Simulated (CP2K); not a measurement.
# Near-edge X-ray absorption of phosphine by TDDFT

Aim: the absorption lines of gas-phase phosphine (P L₂,₃ edge), atom by atom, and how they depend on functional, basis and the core-level correction.

Main program and level: CP2K 2026.2; linear-response TDDFT with core-valence separation, all-electron GAPW.

### Step 1. The starting structure

Bond lengths: P1–H2 1.415 Å, P1–H3 1.415 Å, P1–H4 1.415 Å. Angles: H2–P1–H3 94.5°, H2–P1–H4 94.5°, H3–P1–H4 94.5°.

### Step 2. Geometry

The start structure is a rough guess, built from the bonding pattern.

Contents of run.inp:

```
&GLOBAL
  PROJECT mol
  RUN_TYPE GEO_OPT
  PRINT_LEVEL LOW
  PREFERRED_DIAG_LIBRARY SCALAPACK
&END GLOBAL
&MOTION
  &GEO_OPT
    OPTIMIZER BFGS
    MAX_ITER 60
    MAX_FORCE 6.0E-4
    MAX_DR 6.0E-3
    RMS_DR 3.0E-3
  &END GEO_OPT
&END MOTION
&FORCE_EVAL
  &DFT
    BASIS_SET_FILE_NAME BASIS_MOLOPT_UZH
    POTENTIAL_FILE_NAME POTENTIAL_UZH
    CHARGE 0
    &MGRID
      CUTOFF 320
      REL_CUTOFF 40
    &END MGRID
    &SCF
      EPS_SCF 1.0E-6
      MAX_SCF 60
    &END SCF
    &XC
      &XC_FUNCTIONAL PBE
      &END XC_FUNCTIONAL
    &END XC
  &END DFT
  &SUBSYS
    &CELL
      ABC 10 10 10
      PERIODIC XYZ
    &END CELL
    &TOPOLOGY
      &CENTER_COORDINATES
      &END CENTER_COORDINATES
    &END TOPOLOGY
    &COORD
      P     0.039100   -0.013500    0.561400
      H    -0.488600    1.104100   -0.127600
      H     1.175700   -0.131000   -0.273200
      H    -0.726200   -0.959600   -0.160600
    &END COORD
    &KIND P
      BASIS_SET TZV2P-MOLOPT-PBE-GTH-q5
      POTENTIAL GTH-PBE-q5
    &END KIND
    &KIND H
      BASIS_SET TZV2P-MOLOPT-PBE-GTH-q1
      POTENTIAL GTH-PBE-q1
    &END KIND
  &END SUBSYS
&END FORCE_EVAL
```

On the command line:

```sh
$ OMP_NUM_THREADS=2 cp2k.psmp -i run.inp -o run.out
```

Numbers of over 12 decimals in the logs are rounded to 6 here.

Output:

```text
 [... set-up and first SCF ...]
    11 DIIS/Diag.  0.85E-06    0.4     0.00000029        -8.3430464577 -1.61E-11
  *** SCF run converged in    11 steps ***
  Electronic density on regular grids:         -8.0000000000       -0.0000000000
  Core density on regular grids:                7.9999999991       -0.0000000009
  Total charge density on r-space grids:       -0.0000000009
  Total charge density g-space grids:          -0.0000000009
  Overlap energy of the core charge distribution:               9.87481e-08
[...]
Total charge density on r-space grids:       -0.0000000010
  Total charge density g-space grids:          -0.0000000010
  Overlap energy of the core charge distribution:               7.26123e-08
  Self energy of the core charge distribution:                -20.614938
  Core Hamiltonian energy:                                      4.972326
  Hartree energy:                                               9.990316
  Exchange-correlation energy:                                 -2.691181
  Total energy:                                                -8.343478
 ENERGY| Total FORCE_EVAL ( QS ) energy [hartree]             -8.343478
```

Run time: 18 s. Hardware: 2 threads of Arm Neoverse V1, shared host; peak memory 0.58 GiB; 32 s of CPU time.

The optimisation converged. Bond lengths (Å): P–H 1.428.

### Step 3. P L₂,₃ edge, PBEh(45%), aug-cc-pVTZ

One atom of each bonding pattern is excited: P1 (bonded to 3 H).

Contents of run.inp:

```
&GLOBAL
  PROJECT mol
  RUN_TYPE ENERGY
  PRINT_LEVEL LOW
  PREFERRED_DIAG_LIBRARY SCALAPACK
&END GLOBAL
&FORCE_EVAL
  &DFT
    BASIS_SET_FILE_NAME EMSL_BASIS_SETS
    POTENTIAL_FILE_NAME POTENTIAL
    AUTO_BASIS RI_XAS MEDIUM
    CHARGE 0
    &MGRID
      CUTOFF 300
      REL_CUTOFF 50
      NGRIDS 5
    &END MGRID
    &QS
      METHOD GAPW
    &END QS
    &POISSON
      PERIODIC NONE
      PSOLVER WAVELET
    &END POISSON
    &SCF
      SCF_GUESS ATOMIC
      EPS_SCF 1.0E-07
      MAX_SCF 60
    &END SCF
    &RELATIVISTIC
      METHOD ZORA
      ZORA_TYPE MP
      TRANSFORMATION ATOM
    &END RELATIVISTIC
    &XC
      &XC_FUNCTIONAL
        &HYB_GGA_XC_PBEH
          _BETA 0.45
        &END HYB_GGA_XC_PBEH
      &END XC_FUNCTIONAL
      &HF
        FRACTION 0.45
        &MEMORY
          MAX_MEMORY 3000
        &END MEMORY
      &END HF
    &END XC
    &XAS_TDP
      &DONOR_STATES
        DEFINE_EXCITED BY_INDEX
        ATOM_LIST 1
        STATE_TYPES 2p
        N_SEARCH 5
        LOCALIZE
      &END DONOR_STATES
      TAMM_DANCOFF T
      N_EXCITED 16
      EXCITATIONS RCS_SINGLET
      EXCITATIONS RCS_TRIPLET
      SOC
      GRID P 150 200
      &KERNEL
        RI_REGION 3
        &XC_FUNCTIONAL
          &HYB_GGA_XC_PBEH
            _BETA 0.45
          &END HYB_GGA_XC_PBEH
        &END XC_FUNCTIONAL
        &EXACT_EXCHANGE
          FRACTION 0.45
        &END EXACT_EXCHANGE
      &END KERNEL
    &END XAS_TDP
    &LOCALIZE
    &END LOCALIZE
  &END DFT
  &SUBSYS
    &CELL
      ABC 11 11 11
      PERIODIC NONE
    &END CELL
    &TOPOLOGY
      &CENTER_COORDINATES
      &END CENTER_COORDINATES
    &END TOPOLOGY
    &COORD
      P     0.041190   -0.014238    0.591916
      H    -0.484779    1.094283   -0.138334
      H     1.164057   -0.129619   -0.282484
      H    -0.720467   -0.950426   -0.171098
    &END COORD
    &KIND P
      BASIS_SET aug-cc-pVTZ
      POTENTIAL ALL
    &END KIND
    &KIND H
      BASIS_SET aug-cc-pVTZ
      POTENTIAL ALL
    &END KIND
  &END SUBSYS
&END FORCE_EVAL
```

Output:

```text
[banner, memory and clock lines left out]
 [... set-up lines ...]
 [... banner ...]
 TOTAL NUMBERS AND MAXIMUM NUMBERS
  Total number of            - Atomic kinds:                                   2
                             - Atoms:                                          4
                             - Shell sets:                                    40
                             - Shells:                                        43
                             - Primitive Cartesian functions:                 64
                             - Cartesian basis functions:                    134
                             - Spherical basis functions:                    119
  Maximum angular momentum of the orbital basis functions:                     3
 SCF PARAMETERS         Density guess:                                    ATOMIC
                        max_scf:                                              60
                        max_scf_history:                                       0
                        max_diis:                                              4
                        eps_scf:                                        1.00E-07
                        eps_scf_history:                                0.00E+00
                        eps_diis:                                       1.00E-01
                        eps_eigval:                                     1.00E-05
                        level_shift [a.u.]:                             0.000000
                        Mixing method:                           DIRECT_P_MIXING
                        No outer SCF
 Extrapolation method: initial_guess
 Number of electrons:                                                         18
 Number of occupied orbitals:                                                  9
 Number of molecular orbitals:                                                 9
 Number of orbital functions:                                                119
 Number of independent orbital functions:                                    119
 SCF WAVEFUNCTION OPTIMIZATION
  Step     Update method      Time    Convergence         Total energy    Change
     1 P_Mix/Diag. 0.40E+00    5.2     0.40994104      -344.1511239720 -3.44E+02
     2 P_Mix/Diag. 0.40E+00    1.3     0.23577660      -344.1446815135  6.44E-03
     3 P_Mix/Diag. 0.40E+00    1.2     0.13733816      -344.1552271817 -1.05E-02
     4 P_Mix/Diag. 0.40E+00    1.2     0.08061925      -344.1669881372 -1.18E-02
     5 DIIS/Diag.  0.42E-02    1.2     0.04666600      -344.1760868159 -9.10E-03
     6 DIIS/Diag.  0.34E-03    1.2     0.00119305      -344.1928639541 -1.68E-02
     7 DIIS/Diag.  0.12E-03    1.2     0.00095526      -344.1928642803 -3.26E-07
     8 DIIS/Diag.  0.15E-03    1.2     0.00051319      -344.1928642629  1.74E-08
     9 DIIS/Diag.  0.15E-04    1.2     0.00003516      -344.1928643111 -4.82E-08
    10 DIIS/Diag.  0.46E-05    1.2     0.00000561      -344.1928643115 -3.98E-10
    11 DIIS/Diag.  0.38E-06    1.2     0.00000016      -344.1928643115 -1.64E-11
    12 DIIS/Diag.  0.87E-07    1.2     0.00000007      -344.1928643115 -3.98E-13
  *** SCF run converged in    12 steps ***
  Electronic density on regular grids:         -9.6297369050        8.3702630950
  Core density on regular grids:               18.0000000000       -0.0000000000
  Hard and soft densities (Lebedev):          -48.5369969320      -40.1667328544
  Total Rho_soft + Rho1_hard - Rho1_soft      -18.0000009826
  Total charge density (r-space):              -0.0000009826
  Total Rho_soft + Rho0_soft (g-space):        -0.0000010186
  Overlap energy of the core charge distribution:               2.12322e-07
  Self energy of the core charge distribution:               -151.839162
  Core Hamiltonian energy:                                   -193.506834
  Hartree energy:                                              32.899613
  Exchange-correlation energy:                                 -2.219534
  Hartree-Fock Exchange energy:                               -10.653570
  GAPW| Exc from hard and soft atomic rho1:                   -11.366130
  GAPW| local Eh = 1 center integrals:                         -7.507248
  Total energy:                                              -344.192864
  !===========================================================================!
  !                              XAS TDP                                      !
  !    Starting TDDFPT driven X-rays absorption spectroscopy calculations     !
  !===========================================================================!
  # Create and initialize the XAS_TDP environment
 LOCALIZE| The spread relative to a set of orbitals is computed
 LOCALIZE| Orbitals to be localized: Those with index between          1 and        5
 LOCALIZE| Spread defined by the Berry phase operator
 LOCALIZE| Optimal unitary transformation generated by Jacobi algorithm
  XAS_TDP| Reference calculation: Restricted Closed-Shell Kohn-Sham
  XAS_TDP| Tamm-Dancoff Approximation (TDA): On
  XAS_TDP| Transition Dipole Representation: VELOCITY
  XAS_TDP| EPS_PGF_XAS: 1.0E-05 (= EPS_PGF_ORB)
  XAS_TDP| EPS_FILTER: 1.0E-10
  XAS_TDP| Radial Grid(s) Info: Kind,  na,  nr
                                   P, 150, 200
  XAS_TDP| RI Region's Radius:  3.00 Ang
  XAS_TDP| XC Kernel Functional(s) used for the kernel:
 [... set-up lines ...]
  XAS_TDP| Exact Exchange Kernel: Yes
  EXACT_EXCHANGE| Scale: 0.450
  EXACT_EXCHANGE| Potential : Coulomb
  EXACT_EXCHANGE| EPS_SCREENING: 1.0E-08
  XAS_TDP| Overlap matrix occupation:  1.00
  # Localizing core orbitals for better identification
    Spread Functional     sum_in -w_i ln(|z_in|^2)    sum_in w_i(1-|z_in|^2)
                          sum_in w_i(1-|z_in|^2)/n
    Initial Spread (Berry) :                 1.2157643506        1.2091214755
                                             0.2418242951
    Localization by iterative Jacobi rotation
    Localization  for spin   1 converged in    822 iterations
    Spread Functional     sum_in -w_i ln(|z_in|^2)    sum_in w_i(1-|z_in|^2)
                          sum_in w_i(1-|z_in|^2)/n
    Total Spread (Berry) :                   0.9674755654        0.9639929683
                                             0.1927985937
  # Diagonalize localized MOs wrt the KS matrix in the subspace of each excited
    atom for better donor state identification.
  # Assign the relevant subset of the    5  lowest energy MOs to excited atoms
                    Associated    Associated        Distance to   MO spread (Ang^2)
  Spin  MO index    atom index     atom kind    MO center (Ang)   -w_i ln(|z_ij|^2)
     1         1             1             P          1.804E-06           4.053E-03
     1         2             1             P          1.957E-03           8.932E-02
     1         3             1             P          3.177E-04           8.241E-02
     1         4             1             P          3.175E-04           8.241E-02
     1         5             1             P          1.692E-03           8.226E-02
  # Integrating the xc kernel on the atomic grids ...
      Excited atom, natoms in RI_REGION:
                 1                    4
  # Computing the RI 3-center Coulomb integrals ...
  # Computing the RI 3-center Exchange integrals for batch    1(/   1) of 1 atoms of kind: P
  # Start of calculations for donor state of type 2p for atom   1 of kind P
    The following localized MO(s) have been associated with the donor state(s)
    based on the overlap with the components of a minimal STO basis:
                                             Spin   MO index     overlap(sum)
                                                1          3          1.23727
                                                1          4          1.20952
                                                1          5          1.09298
    The next best overlap for spin 1 is 0.00925 for MO with index    2
    Mulliken population analysis retricted to the associated MO(s) yields:
                                                  Spin  MO index     charge
                                                     1         3      1.014
                                                     1         4      1.014
                                                     1         5      1.009
    Calculations done:
    First singlet XAS excitation energy (eV):                130.349039
    First triplet XAS excitation energy (eV):                129.907084
    First SOC XAS excitation energy (eV):                    129.722649
  !===========================================================================!
  !     End of TDDFPT driven X-rays absorption spectroscopy calculations      !
  !===========================================================================!
 ENERGY| Total FORCE_EVAL ( QS ) energy [hartree]           -344.192864
```

The job ended after 28 s (2 threads; peak memory 1.2 GiB).

119 basis functions. The leading line of an atom is its first one with 35 % of the strongest within 2.5 eV of its lowest line over the strength cut. The first lines with a strength over 0.0003, states within 0.01 eV together:

```
              atom  energy (eV)  states  strength, one atom
P1 (bonded to 3 H)       129.93       2              0.0008
                         130.07       4              0.0069
                         130.41       1              0.0019
                         130.75       2              0.0004
                         130.83       4              0.0044
                         130.90       2              0.0028
                         130.98       3              0.0116
```

Broadened with Gaussians of full width 0.5 eV, alike atoms added (oscillator strength per eV; rows of zeros left out):

```
E (eV)    sum
129.50  0.001
129.75  0.006
130.00  0.015
130.25  0.013
130.50  0.011
130.75  0.026
131.00  0.034
131.25  0.018
131.50  0.014
131.75  0.017
132.00  0.009
132.25  0.001
132.75  0.002
133.00  0.004
133.25  0.005
133.50  0.018
133.75  0.043
134.00  0.037
134.25  0.023
134.50  0.027
134.75  0.026
135.00  0.013
135.25  0.004
135.50  0.001
136.75  0.001
137.00  0.006
137.25  0.014
137.50  0.009
137.75  0.004
138.00  0.008
138.25  0.008
138.50  0.003
138.75  0.001
```

### Step 4. GW2X correction, P L₂,₃ edge

Changed: GW2X switched on. The orbitals of the earlier run with this functional and basis are copied in, so most of the SCF is skipped.

Edit run.inp of step 3 so:

```diff
@@ -25,3 +25,3 @@
     &SCF
-      SCF_GUESS ATOMIC
+      SCF_GUESS RESTART
       EPS_SCF 1.0E-07
@@ -72,2 +72,4 @@
       &END KERNEL
+      &GW2X
+      &END GW2X
     &END XAS_TDP
```

Output:

```text
 [... SCF ...]
 Total energy:                                              -344.192864
 [...]
  # Start of calculations for donor state of type 2p for atom   1 of kind P
    The following localized MO(s) have been associated with the donor state(s)
    based on the overlap with the components of a minimal STO basis:
                                             Spin   MO index     overlap(sum)
                                                1          3          1.23727
                                                1          4          1.20952
                                                1          5          1.09298
    The next best overlap for spin 1 is 0.00925 for MO with index    2
    Mulliken population analysis retricted to the associated MO(s) yields:
                                                  Spin  MO index     charge
                                                     1         3      1.014
                                                     1         4      1.014
                                                     1         5      1.009
    - GW2X correction for donor MO with spin  1 and MO index    3:
                             iteration                convergence (eV)
                                     1                        8.597547
                                     2                        0.709799
                                     3                        0.000317
      Final GW2X shift for this donor MO (eV):   2.599407
    - GW2X correction for donor MO with spin  1 and MO index    4:
                             iteration                convergence (eV)
                                     1                        8.597489
[...]
Final GW2X shift for this donor MO (eV):   2.599410
    - GW2X correction for donor MO with spin  1 and MO index    5:
                             iteration                convergence (eV)
[...]
2                        0.729008
                                     3                        0.002247
      Final GW2X shift for this donor MO (eV):   2.668075
    Calculations done:
    First singlet XAS excitation energy (eV):                133.016199
    First triplet XAS excitation energy (eV):                132.506979
    First SOC XAS excitation energy (eV):                    132.333523
    Ionization potentials for XPS (GW2X + SOC):              137.241901
                                                             136.433298
                                                             136.441568
  !===========================================================================!
  !     End of TDDFPT driven X-rays absorption spectroscopy calculations      !
  !===========================================================================!
 ENERGY| Total FORCE_EVAL ( QS ) energy [hartree]           -343.628230
```

Run time: 16 s. Hardware: 2 threads; peak memory 1.2 GiB.

The closing ENERGY line (-343.628 Ha) differs from the SCF total energy (-344.193 Ha); it is printed after the GW2X step and isn't used here.

The lowest line over the strength cut lies at 132.57 eV, against 129.93 eV (PBEh(45%), aug-cc-pVTZ).

Core ionisation energies at this level: P1 136.43/136.44/137.24 eV; the 2p½ level lies 0.80 eV above the 2p3/2 pair.

### Step 5. Another functional, P L₂,₃ edge

Changed: functional from PBEh(45%) to PBE.

Edit run.inp of step 3 so:

```diff
@@ -36,12 +36,5 @@
       &XC_FUNCTIONAL
-        &HYB_GGA_XC_PBEH
-          _BETA 0.45
-        &END HYB_GGA_XC_PBEH
+        &PBE
+        &END PBE
       &END XC_FUNCTIONAL
-      &HF
-        FRACTION 0.45
-        &MEMORY
-          MAX_MEMORY 3000
-        &END MEMORY
-      &END HF
     &END XC
@@ -64,9 +57,5 @@
         &XC_FUNCTIONAL
-          &HYB_GGA_XC_PBEH
-            _BETA 0.45
-          &END HYB_GGA_XC_PBEH
+          &PBE
+          &END PBE
         &END XC_FUNCTIONAL
-        &EXACT_EXCHANGE
-          FRACTION 0.45
-        &END EXACT_EXCHANGE
       &END KERNEL
```

Output:

```text
 [... SCF ...]
 Total energy:                                              -344.130207
 [...]
  # Start of calculations for donor state of type 2p for atom   1 of kind P
    The following localized MO(s) have been associated with the donor state(s)
    based on the overlap with the components of a minimal STO basis:
                                             Spin   MO index     overlap(sum)
                                                1          3          1.10852
[...]
1         5      1.011
    Calculations done:
    First singlet XAS excitation energy (eV):                122.542614
    First triplet XAS excitation energy (eV):                122.361469
    First SOC XAS excitation energy (eV):                    122.128785
  !===========================================================================!
  !     End of TDDFPT driven X-rays absorption spectroscopy calculations      !
  !===========================================================================!
 ENERGY| Total FORCE_EVAL ( QS ) energy [hartree]           -344.130207
```

Elapsed: 20 s, on 2 threads; peak memory 0.87 GiB; 35 s of CPU time.

The lowest line over the strength cut lies at 122.25 eV, against 129.93 eV (PBEh(45%), aug-cc-pVTZ).

(Part 1 of 2 ends here.)

[Banner, clock and machine lines of the logs are left out without a mark of their own.]

[Logs are printed without paths, hosts, clocks, repeated set-up lines and the standing remarks that a program may print on its own settings, such as how far it seeks lower states.]

[Hosts, paths, dates, database ids (printed as entryN), source tags and the programs' standing remarks are cut or masked in the printed files.]
